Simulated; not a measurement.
# Tl2S (model cell, started as cuprite): following an unstable mode

Aim: this structure of Tl2S (model cell, started as cuprite) is to be tested for unstable modes, and one is followed downhill.

Calculated with an electronic-structure code; DFT PBEsol, scalar-relativistic, plane waves, PAW.

The structure was built from a prototype and need not be the compound's stable phase.

## 1. Starting point

The structure is cubic, space group Pn-3m (No. 224). The conventional cell has a = 6.637 Å, b = 6.637 Å, c = 6.637 Å, α = 90.00°, β = 90.00°, γ = 90.00°. S has 4 Tl at 2.87 Å nearest. Tl has 2 S at 2.87 Å nearest. Farther neighbours and most contacts between anions are not listed.

## 2. Response at finite wavevector

The cell comes from relaxations at this level that are not shown. Stability and thermal properties need the whole zone. Linear response on a 2×2×2 q mesh gives force constants as far as a supercell of that size would.

input.yaml

```yaml
crystal:
  lattice:
    - [6.6368285313, 0.0, 0.0]
    - [0.0, 6.6368285313, 0.0]
    - [0.0, 0.0, 6.6368285313]
  atoms:
    - { symbol: S, position: [0.0, 0.0, 0.0] }
    - { symbol: S, position: [0.5, 0.5, 0.5] }
    - { symbol: Tl, position: [0.25, 0.25, 0.25] }
    - { symbol: Tl, position: [0.75, 0.75, 0.25] }
    - { symbol: Tl, position: [0.75, 0.25, 0.75] }
    - { symbol: Tl, position: [0.25, 0.75, 0.75] }
kpoints:
  mp_grid: { grid: [6, 6, 6] }
hamiltonian:
  xc: pbesol
scf:
  occupations: { method: methfessel_paxton, width: 0.2 }
output:
  eigenvalues: true
phonons:
  method: dfpt
  qmesh: [2, 2, 2]
  temperatures: { t_max: 1000, t_step: 50 }
  qpath:
    path:
      - [[0.0, 0.0, 0.0], [0.0, 0.5, 0.0], [0.5, 0.5, 0.0], [0.0, 0.0, 0.0], [0.5, 0.5, 0.5], [0.0, 0.5, 0.0]]
      - [[0.5, 0.5, 0.5], [0.5, 0.5, 0.0]]
    npoints: 10
```

The run is started by

```
> dft run input.yaml --threads 8 --pin off --max-ram 14336MiB --backend cpu --events-out ev --progress --plain --runs-dir out
```

Numbers of over 12 decimals in the logs are rounded to 6 here.

The program printed:

```text
Warning: phonons: the dynamical matrix that this run interpolates holds no multipole term above the dipole-dipole one, and a site of this crystal is no centre of inversion, so its interpolated transverse optical and acoustic branches and sound speeds can stay off near Gamma, and the density of states and the thermodynamics with them. What a run solves at a wave vector of phonons.qpoints, Gamma apart, where the deck admits one, is free of this, and under fd what a larger phonons.supercell samples
Engine: dft, aarch64-unknown-linux-gnu
Pseudopotentials: kind: paw
Pseudopotential: S, paw, valence charge 6, recommended cutoff 420 eV (normal), S.paw
Pseudopotential: Tl, paw, valence charge 13, recommended cutoff 420 eV (normal), Tl.paw
Functional definition: PBEsol
  exchange = pbesol_x
  correlation = pbesol_c
Crystal: 6 atoms, lattice volume = 292.336 Å³
Basis set: ecut = 420 eV, 5695 PW (Γ), exchange–correlation on 96×96×96 points (8 copies of the dense FFT grid, shifted against one another)
Bands: 39, of which v1, the nominal top of the filled ones, is band 32 counted from 1 (31 counted from 0)
Symmetry: 48 space group operations
k-points: 20 of 216
Non-local potential: S, projectors of the file, l = 0: 2, l = 1: 2, l = 2: 2
Non-local potential: Tl, projectors of the file, l = 0: 2, l = 1: 2, l = 2: 2, l = 3: 1
PAW form: soft (Blöchl's): semilocal exchange-correlation on the pseudo side does not see the compensation charge
PAW frozen core: S, regenerated for the run's functional, and the local potential with it (the file was generated under x = pbe(κ = 0.804, μ = 0.219515), c = pbe(β = 0.066725))
PAW frozen core: Tl, regenerated for the run's functional, and the local potential with it (the file was generated under x = pbe(κ = 0.804, μ = 0.219515), c = pbe(β = 0.066725))
PAW one-centre angular grid: S, 110 points (default); XC on 64 Gauss nodes
PAW one-centre angular grid: Tl, 590 points (default); XC on 64 Gauss nodes
Initial density: superposition of atomic densities (neutral atoms: chi_scale 0, normalization atom), corrected by the library's trained network
Initial wavefunctions: pseudopotential atomic-orbital guess
Functional: x = pbesol(κ = 0.804, μ = 0.123457), c = pbesol(β = 0.046)
SCF iter   1: F=—  HF=-46950.588735 eV  |F-HF|=—  |Δ(HF+E_count)|=         —  Δρ=2.81e-3  dr2=4.33e-2  ethr=1.77e-3  ⟨swp⟩=6.2  Hψ=2939  notcnv=0
preconditioner: auto → LDOS  [metal: Δε(μ)=0.003 eV  Ē_g=10.626 eV  σ=0.200 eV  W_gap=0.01  n_scr=56 (ndim 8)  ℏωp=17.4 eV  f_vac=0.166  D(μ)=2.13/eV (n_scr^D=6)  β→1.0]
SCF iter   2: F=—  HF=-46950.612894 eV  |F-HF|=—  |Δ(HF+E_count)|=   2.42e-2  S|Δr|=    0.00e0  Δρ=9.04e-4  dr2=4.50e-3  ethr=6.76e-5  ⟨swp⟩=2.2  Hψ=1415  notcnv=0
SCF iter   3: F=—  HF=-46950.613230 eV  |F-HF|=—  |Δ(HF+E_count)|=   3.36e-4  S|Δr|=    0.00e0  Δρ=3.24e-4  dr2=7.61e-4  ethr=7.03e-6  ⟨swp⟩=2.4  Hψ=1391  notcnv=0
SCF iter   4: F=—  HF=-46950.613273 eV  |F-HF|=—  |Δ(HF+E_count)|=   4.26e-5  S|Δr|=    0.00e0  Δρ=1.40e-4  dr2=1.08e-4  ethr=1.19e-6  ⟨swp⟩=2.0  Hψ=883  notcnv=0
SCF iter   5: F=—  HF=-46950.613275 eV  |F-HF|=—  |Δ(HF+E_count)|=   1.83e-6  S|Δr|=    0.00e0  Δρ=3.01e-5  dr2=7.43e-6  ethr=1.69e-7  ⟨swp⟩=2.0  Hψ=929  notcnv=0
SCF iter   6: F=—  HF=-46950.613280 eV  |F-HF|=—  |Δ(HF+E_count)|=   5.47e-6  S|Δr|=    0.00e0  Δρ=5.96e-6  dr2=1.91e-7  ethr=1.16e-8  ⟨swp⟩=2.0  Hψ=951  notcnv=0
SCF iter   7: F=—  HF=-46950.613227 eV  |F-HF|=—  |Δ(HF+E_count)|=   5.28e-5  S|Δr|=    0.00e0  Δρ=7.28e-7  dr2=3.25e-9  ethr=2.98e-10  ⟨swp⟩=3.0  Hψ=1425  notcnv=0
SCF iter   8: F=—  HF=-46950.613227 eV  |F-HF|=—  |Δ(HF+E_count)|=   2.84e-9  S|Δr|=    0.00e0  Δρ=2.06e-7  dr2=1.41e-10  ethr=5.07e-12  ⟨swp⟩=2.0  Hψ=1400  notcnv=0
SCF iter   9: F=-46950.613227 eV  HF=-46950.613227 eV  |F-HF|=2.91e-11  |Δ(HF+E_count)|=  6.55e-11  S|Δr|=    0.00e0  Δρ=2.51e-8  dr2=1.43e-12  ethr=1.00e-12  ⟨swp⟩=10.8  Hψ=3943  notcnv=0
SCF 1 converged in 9 iterations: F = -46950.613227 eV  dr2 = 1.43e-12
  greatest PAW one-centre occupation: 0.966 electrons in one spin orbital (limit 2), on the Tl atom at site 4 (counted from 0), in its partial waves of l = 2
Initial density: read from a saved state, or passed on in memory by an earlier SCF of this step, an earlier step, the calling program or the single point that the run made first
iter 1 solved again at ethr=2.74e-8 eV; its pass at ethr=3.10e-3 eV (dr2=1.75e-5 eV) is discarded
SCF iter   1: F=—  HF=-46950.613276 eV  |F-HF|=—  |Δ(HF+E_count)|=         —  Δρ=2.58e-7  dr2=1.56e-10  ethr=2.74e-8  ⟨swp⟩=3.7  Hψ=5425  notcnv=0
eigensolver tolerance schedule: the retry pair's looser diagonalisation over-reported the residual by 112447.07 of it (diagonalisation noise at 142.36 of the residual, at the tolerance the schedule requests for it); recorded, not acted on — ethr = c·dr2/N_el stays at c = 1.0e-1
preconditioner: auto → LDOS  [metal: Δε(μ)=0.026 eV  Ē_g=10.634 eV  σ=0.200 eV  W_gap=0.11  n_scr=56 (ndim 8)  ℏωp=17.4 eV  f_vac=0.221  D(μ)=2.09/eV (n_scr^D=6)  β→1.0]
SCF iter   2: F=—  HF=-46950.613227 eV  |F-HF|=—  |Δ(HF+E_count)|=   4.90e-5  S|Δr|=    0.00e0  Δρ=2.87e-7  dr2=1.97e-10  ethr=1.00e-12  ⟨swp⟩=3.1  Hψ=2075  notcnv=0
SCF iter   3: F=—  HF=-46950.613227 eV  |F-HF|=—  |Δ(HF+E_count)|=  8.00e-11  S|Δr|=    0.00e0  Δρ=1.36e-7  dr2=4.27e-11  ethr=1.00e-12  ⟨swp⟩=1.0  Hψ=780  notcnv=0
SCF iter   4: F=—  HF=-46950.613227 eV  |F-HF|=—  |Δ(HF+E_count)|=  1.46e-11  S|Δr|=    0.00e0  Δρ=9.34e-8  dr2=2.03e-11  ethr=1.00e-12  ⟨swp⟩=1.0  Hψ=780  notcnv=0
SCF iter   5: F=-46950.613227 eV  HF=-46950.613227 eV  |F-HF|=0.00e0  |Δ(HF+E_count)|=    0.00e0  S|Δr|=    0.00e0  Δρ=2.71e-8  dr2=2.04e-12  ethr=1.00e-12  ⟨swp⟩=1.6  Hψ=1726  notcnv=0
SCF 2 converged in 5 iterations: F = -46950.613227 eV  dr2 = 2.04e-12
phonons: the bands overlap, so this run is a metal and interpolates without the dipole-dipole term. If the crystal is really an insulator or semiconductor, its LO-TO splitting is missing
NSCF: frozen V_eff on 20 k-points
NSCF: frozen V_eff on 68 k-points
DFPT response loops at q = (0, 0, 0) (fractional): preconditioner auto → none (partly filled bands, converged f_vac=0.221); β = 0.50; Broyden in place of MSR1
NSCF: frozen V_eff on 224 k-points
DFPT response loops at q = (0, 0, -0.5) (fractional): mixed as the last ones told, above
NSCF: frozen V_eff on 224 k-points
DFPT response loops at q = (0, -0.5, -0.5) (fractional): mixed as the last ones told, above
NSCF: frozen V_eff on 136 k-points
DFPT response loops at q = (-0.5, -0.5, -0.5) (fractional): mixed as the last ones told, above
SCF converged after 9 iterations
Stability not checked: this state was not tested for a lower state beside it, because cold or Methfessel-Paxton smearing, or corrected tetrahedra, fill the levels in a way that the test cannot read (fill_not_monotonic; see scf.lower_state_search)
Free energy (F): -46950.613227 eV
Harris-Foulkes:  -46950.613227 eV  (|F-HF|=2.91e-11)
Internal energy: -46950.640687 eV  (E = F + TS)
E sigma→0 (E₀):  -46950.620092 eV
Entropy (-TS):   0.027460 eV (4.577 meV/atom)
Fermi energy:    3.013351 eV
Step filling:    the computed levels leave a gap of 0.0000 eV = 0.0 smearing widths at the electron count; against every level under it full and every level over it empty, smearing changes F+E_penalty+E_count by +10.211 meV and its σ→0 estimate by +3.346 meV
--- Per-component energies (eV) ---
  E_band       = -360.973592
  E_kinetic    = 1536.953783
  E_local      = -5739.376165  (includes V_loc(G=0)·N_el)
  E_nonlocal   = 1337.057031
  E_hartree    = 2167.692925
  E_xc         = -1103.921849
  E_vxc        = -737.452712  (∫ρ·V_xc dr)
  E_paw        = -41231.360589  (= ΣΔE_a)
  E_vpaw       = -1093.541555  (= ΣTr[D̂ρ^β])
  E_aug_tail   = 0.000135  (compensation charges beyond the density's cutoff)
  E_ewald      = -3917.962918
  E_core_change = 0.276959  (= ΣΔE_core)
  E_smearing   = 0.027460  (= −TS)
  E_closure    = 0.000000  (closes the sum)
  Σ components = -46950.613227   (vs F -46950.613227, Δ=0.00e0)
--- Band table (eV; the first three rows and the last of 20) ---
  k-point 0: bands = [... 28 lower, 0.6679, 2.9893, 2.9893, 3.0154, 3.0154, 3.0154, 5.3800, 5.3800, ... 3 higher]
  k-point 1: bands = [... 28 lower, 0.8512, 2.8161, 2.9465, 2.9465, 3.0879, 3.2175, 5.0637, 5.4111, ... 3 higher]
  k-point 2: bands = [... 28 lower, 1.3077, 2.4212, 2.8283, 2.8283, 3.3787, 3.6938, 4.4435, 5.2376, ... 3 higher]
  k-point 19: bands = [... 28 lower, 0.3466, 3.0208, 3.0208, 3.0208, 3.7460, 3.7460, 3.7460, 5.6985, ... 3 higher]
--- Phonons (Γ-DFPT): 2 representative perturbations + reference (Σ response iterations 6) ---
  ASR residual: 2.306e-5 → 0.000e0 eV/Å²; symmetrization residual: 3.442e-6 eV/Å²
  ASR residual per site (eV/Å²): 2.31e-5 2.31e-5 2.05e-5 2.05e-5 2.05e-5 2.05e-5
  Γ frequencies (cm⁻¹): -147.16 -147.16 -147.16 -44.43 -44.43 -44.43 -28.69 -28.69 0.00 0.00 0.00 14.36 14.36 14.36 82.34 82.34 82.34 82.66
--- Phonons (arbitrary-q DFPT): 4 irreducible q on the 2×2×2 mesh ---
  q = [0.0000, 0.0000, 0.0000] (star 1, of the zone-centre solve; hermiticity 4.35e-6, symmetrization 1.53e-12): -147.16 -147.16 -147.16 -44.43 -44.43 -44.43 -28.69 -28.69 -0.00 -0.00 0.00 14.36 14.36 14.36 82.34 82.34 82.34 82.66
  q = [0.0000, 0.0000, -0.5000] (star 3, 4 solved perturbations in 284 linear systems a pass and spin channel, the states on 112 of 216 k-point pairs; hermiticity 1.44e-5, symmetrization 1.76e-11): -75.32 -75.32 -43.52 -43.52 -35.75 -35.75 -25.46 -25.46 -24.98 -24.98 16.51 16.51 56.36 56.36 97.21 97.21 127.04 127.04
  q = [0.0000, -0.5000, -0.5000] (star 3, 4 solved perturbations in 284 linear systems a pass and spin channel, the states on 112 of 216 k-point pairs; hermiticity 1.43e-5, symmetrization 3.43e-12): -86.38 -86.38 -42.43 -42.43 -42.03 -42.03 -30.73 -30.73 -30.31 -30.31 13.01 13.01 58.68 58.68 76.31 76.31 133.08 133.08
  q = [-0.5000, -0.5000, -0.5000] (star 1, 2 solved perturbations in 108 linear systems a pass and spin channel, the states on 68 of 216 k-point pairs; hermiticity 5.94e-6, symmetrization 1.28e-11): -129.51 -129.51 -129.51 -40.93 -40.93 -40.93 -20.47 -20.47 -18.70 -18.70 -18.70 17.89 17.89 17.89 87.68 117.15 117.15 117.15
  sum rule: each row above includes the acoustic sum rule's correction from the zone centre's row sums; it moved no ω² by more than (0.44 cm⁻¹)²
  mesh force constants: q→R imaginary residual 3.11e-17; ASR residual 2.306e-5 → 0.000e0 eV/Å²; symmetrization residual 8.882e-16 eV/Å²
  interpolated dispersion: 62 rows × 18 modes
  density of states and harmonic sums: on the 10×10×10 q-mesh, interpolated from the force constants of a 2×2×2 supercell (no non-analytic term)
  largest difference from the sums on the solved wave vectors: F 9.09e-2 eV, S 1.07e-4 and C_V 2.05e-5 eV/K
  zero-point energy: 0.033140 eV/cell   skipped modes (ω ≤ 0): 567, of them read as no rigid motion or as one in doubt: 564 (1.006e1 modes/cell left out, lowest -147.16 cm⁻¹)   left out of the sums: 5.59e-1 of the cell's modes: C_V's classical limit lies that fraction below 3 k_B per atom; for a crystal, a wire or a layer, F and S can be off by more, and a phonons.interpolated_qmesh denser along its periods is the remedy for the sampling
```

The job ended after 4.4 min (8 threads of Arm Neoverse N1, shared host; peak memory 3.3 GiB).

This step gave:

| Quantity | Value |
| --- | --- |
| volume per atom | 48.72 Å³ |
| gap on the k-mesh | 0 eV |
| sum-rule residual before enforcement | 2.31e-5 eV/Å² |
| lowest frequency on the path | -147.2 cm⁻¹ |
| point group | m-3m |
| highest frequency on the path or at a solved wavevector | 134.1 cm⁻¹ |
| highest optical mode at the zone centre (no LO-TO term) | 82.66 cm⁻¹ |
| lowest optical zone-centre mode | -147.2 cm⁻¹ |
| lowest mode on the q mesh (acoustic modes at Γ apart) | -147.2 cm⁻¹ |

Frequencies (cm⁻¹) solved at each irreducible wavevector; negative means imaginary. Frequencies by wavevector, by row:

| q in reciprocal lattice units | star | mode 1 | mode 2 | mode 3 | mode 4 | mode 16 | mode 17 | mode 18 |
| --- | --- | --- | --- | --- | --- | --- | --- | --- |
| 0 0 0 | 1 | -147.2 | -147.2 | -147.2 | -44.4 | 82.3 | 82.3 | 82.7 |
| 0 0 -0.5 | 3 | -75.3 | -75.3 | -43.5 | -43.5 | 97.2 | 127 | 127 |
| 0 -0.5 -0.5 | 3 | -86.4 | -86.4 | -42.4 | -42.4 | 76.3 | 133.1 | 133.1 |
| -0.5 -0.5 -0.5 | 1 | -129.5 | -129.5 | -129.5 | -40.9 | 117.2 | 117.2 | 117.2 |

Interpolated from a 2×2×2 q mesh. Phonon branches along the path, in cm⁻¹:

| point | branch 1 | branch 2 | branch 3 | branch 4 | branch 15 | branch 16 | branch 17 | branch 18 |
| --- | --- | --- | --- | --- | --- | --- | --- | --- |
| Γ | -147 | -147 | -147 | -44 | 82 | 82 | 82 | 83 |
| halfway | -118 | -118 | -100 | -44 | 69 | 108 | 108 | 109 |
| X | -75 | -75 | -44 | -44 | 97 | 97 | 127 | 127 |
| halfway | -77 | -77 | -48 | -48 | 86 | 86 | 131 | 131 |
| M | -86 | -86 | -42 | -42 | 76 | 76 | 133 | 133 |
| halfway | -104 | -99 | -68 | -44 | 67 | 100 | 118 | 127 |
| Γ | -147 | -147 | -147 | -44 | 82 | 82 | 82 | 83 |
| halfway | -102 | -102 | -55 | -42 | 74 | 99 | 126 | 126 |
| R | -130 | -130 | -130 | -41 | 88 | 117 | 117 | 117 |
| halfway | -100 | -94 | -77 | -40 | 74 | 110 | 126 | 130 |
| X | -75 | -75 | -44 | -44 | 97 | 97 | 127 | 127 |
| jump to R | -130 | -130 | -130 | -41 | 88 | 117 | 117 | 117 |
| halfway | -111 | -111 | -101 | -40 | 80 | 111 | 126 | 126 |
| M | -86 | -86 | -42 | -42 | 76 | 76 | 133 | 133 |

Symmetry leaves 4 wavevectors to solve. The lowest mode among them, the acoustic zeros apart, lies at Γ and is imaginary, 147.2i cm⁻¹, so the energy falls along it.

## 3. The mode frozen in, largest atomic shift 0 Å

The mode followed lies at Γ with frequency 147.2i cm⁻¹ and is 3-fold degenerate, the softest among the wavevectors solved. At small amplitude the distorted cell has space group no. 102 by a symmetry search on the positions. The undistorted cell that holds it gives the zero of energy on the same k mesh.

input.yaml, the sections that differ from step 2:

```yaml
output:
  forces: true
  stress: true
  eigenvalues: true
# crystal, kpoints, hamiltonian, scf: as in step 2
# phonons: removed
```

The program printed:

```text
[...]
Crystal: 6 atoms, lattice volume = 292.336 Å³
Basis set: ecut = 420 eV, 5695 PW (Γ), exchange–correlation on 90×90×90 points (8 copies of the dense FFT grid, shifted against one another)
Bands: 39, of which v1, the nominal top of the filled ones, is band 32 counted from 1 (31 counted from 0)
Symmetry: 48 space group operations
[...]
k-points: 20 of 216
[...]
k-point 0: bands = [... 28 lower, 0.6679, 2.9893, 2.9893, 3.0154, 3.0154, 3.0154, 5.3800, 5.3800, ... 3 higher]
  k-point 1: bands = [... 28 lower, 0.8511, 2.8160, 2.9465, 2.9465, 3.0879, 3.2174, 5.0637, 5.4111, ... 3 higher]
  k-point 2: bands = [... 28 lower, 1.3076, 2.4212, 2.8283, 2.8283, 3.3787, 3.6938, 4.4435, 5.2376, ... 3 higher]
  k-point 19: bands = [... 28 lower, 0.3465, 3.0208, 3.0208, 3.0208, 3.7460, 3.7460, 3.7460, 5.6984, ... 3 higher]
[key lines of the parts left out:]
SCF converged after 7 iterations
Free energy (F): -46950.613227 eV
Fermi energy:    3.013325 eV
P = ⅓ Tr σ = -0.0048 GPa (-0.048 kbar)
```

The job ended after 3 s (8 threads; peak memory 0.93 GiB).

Numbers from this step:

* pressure: -0.004849 GPa
* energy from the undistorted cell: 0 meV/atom

The run ends at a pressure of 0.00 GPa.

## 4. The mode frozen in, largest atomic shift 0.6 Å

The atoms are moved along the unstable eigenvector, the largest shift by 0.6 Å, with the cell fixed.

input.yaml, the sections that differ from step 3:

```yaml
crystal:
  lattice:
    - [6.6368285313, 0.0, 0.0]
    - [0.0, 6.6368285313, 0.0]
    - [0.0, 0.0, 6.6368285313]
  atoms:
    - { symbol: S, position: [-0.0904046258, 0.0, 0.0] }
    - { symbol: S, position: [0.4095953742, 0.5, 0.5] }
    - { symbol: Tl, position: [0.2570906456, 0.2496495424, 0.2496495424] }
    - { symbol: Tl, position: [0.7570906456, 0.7496495424, 0.2503504576] }
    - { symbol: Tl, position: [0.7570906456, 0.2503504576, 0.7496495424] }
    - { symbol: Tl, position: [0.2570906456, 0.7503504576, 0.7503504576] }
# kpoints, hamiltonian, scf, output: as in step 3
```

The program printed:

```text
[...]
Crystal: 6 atoms, lattice volume = 292.336 Å³
Basis set: ecut = 420 eV, 5695 PW (Γ), exchange–correlation on 90×90×90 points (8 copies of the dense FFT grid, shifted against one another)
Bands: 39, of which v1, the nominal top of the filled ones, is band 32 counted from 1 (31 counted from 0)
Symmetry: 8 space group operations
[...]
k-points: 40 of 216 (time reversal used)
[...]
k-point 0: bands = [... 28 lower, 0.9181, 1.7309, 2.6810, 2.6810, 2.9512, 4.1884, 5.2683, 5.3212, ... 2 higher]
  k-point 1: bands = [... 28 lower, 1.0335, 1.7664, 2.5605, 2.6180, 3.1345, 4.1697, 5.0369, 5.2800, ... 2 higher]
  k-point 2: bands = [... 28 lower, 1.2846, 1.7862, 2.3675, 2.4909, 3.5907, 4.2086, 4.5327, 5.0713, ... 2 higher]
  k-point 39: bands = [... 28 lower, 0.5516, 2.3914, 2.5157, 2.5157, 3.9812, 3.9812, 4.0817, 5.6153, ... 2 higher]
[key lines of the parts left out:]
SCF converged after 7 iterations
Free energy (F): -46950.846098 eV
Fermi energy:    2.704132 eV
P = ⅓ Tr σ = 0.9042 GPa (9.042 kbar)
```

The job ended after 7.4 s (8 threads; peak memory 0.92 GiB).

Numbers from this step:

| Quantity | Value |
| --- | --- |
| pressure | 0.9042 GPa |
| gap on the k-mesh | 0.2702 eV |
| energy from the undistorted cell | -38.81 meV/atom |

The energy, extrapolated to zero smearing, is -38.81 meV/atom against the undistorted cell.

The run ends at a pressure of 0.90 GPa, with forces up to 0.58 eV/Å.

## 5. Energy along the mode, all amplitudes (two of the runs are shown above)

An imaginary frequency means negative curvature, so the energy should fall and then rise again as anharmonic terms take over.

This step gave:

```
depth at the lowest point sampled  : 38.81 meV/atom
largest atomic shift at that point : 0.6 Å
```

Energy from the parent against largest atomic shift:

| largest atomic shift (Å) | energy from the parent (meV/atom) |
| --- | --- |
| 0.000 | 0 |
| 0.040 | -0.754 |
| 0.080 | -2.79 |
| 0.140 | -7.34 |
| 0.220 | -14.9 |
| 0.320 | -24.8 |
| 0.450 | -35.0 |
| 0.600 | -38.8 |

Displacement at unit largest shift by atom:

| atom | x (Å) | y (Å) | z (Å) | size |
| --- | --- | --- | --- | --- |
| S1 | -1.00 | 0.00 | 0.00 | 1.00 |
| S2 | -1.00 | 0.00 | 0.00 | 1.00 |
| Tl3 | 0.08 | 0.00 | 0.00 | 0.08 |
| Tl4 | 0.08 | 0.00 | 0.00 | 0.08 |
| Tl5 | 0.08 | 0.00 | 0.00 | 0.08 |
| Tl6 | 0.08 | 0.00 | 0.00 | 0.08 |

The lowest of the steps tried is the last one, at 0.6 Å, 38.8 meV/atom below the parent; the bottom of the well need not coincide with a step.

[end of part 1 of 3]

[Logs are printed without paths, hosts, clocks, repeated set-up lines and the standing remarks that a program may print on its own settings, such as how far it seeks lower states.]

[Hosts, paths, dates, database ids (printed as entryN), source tags and the programs' standing remarks are cut or masked in the printed files.]
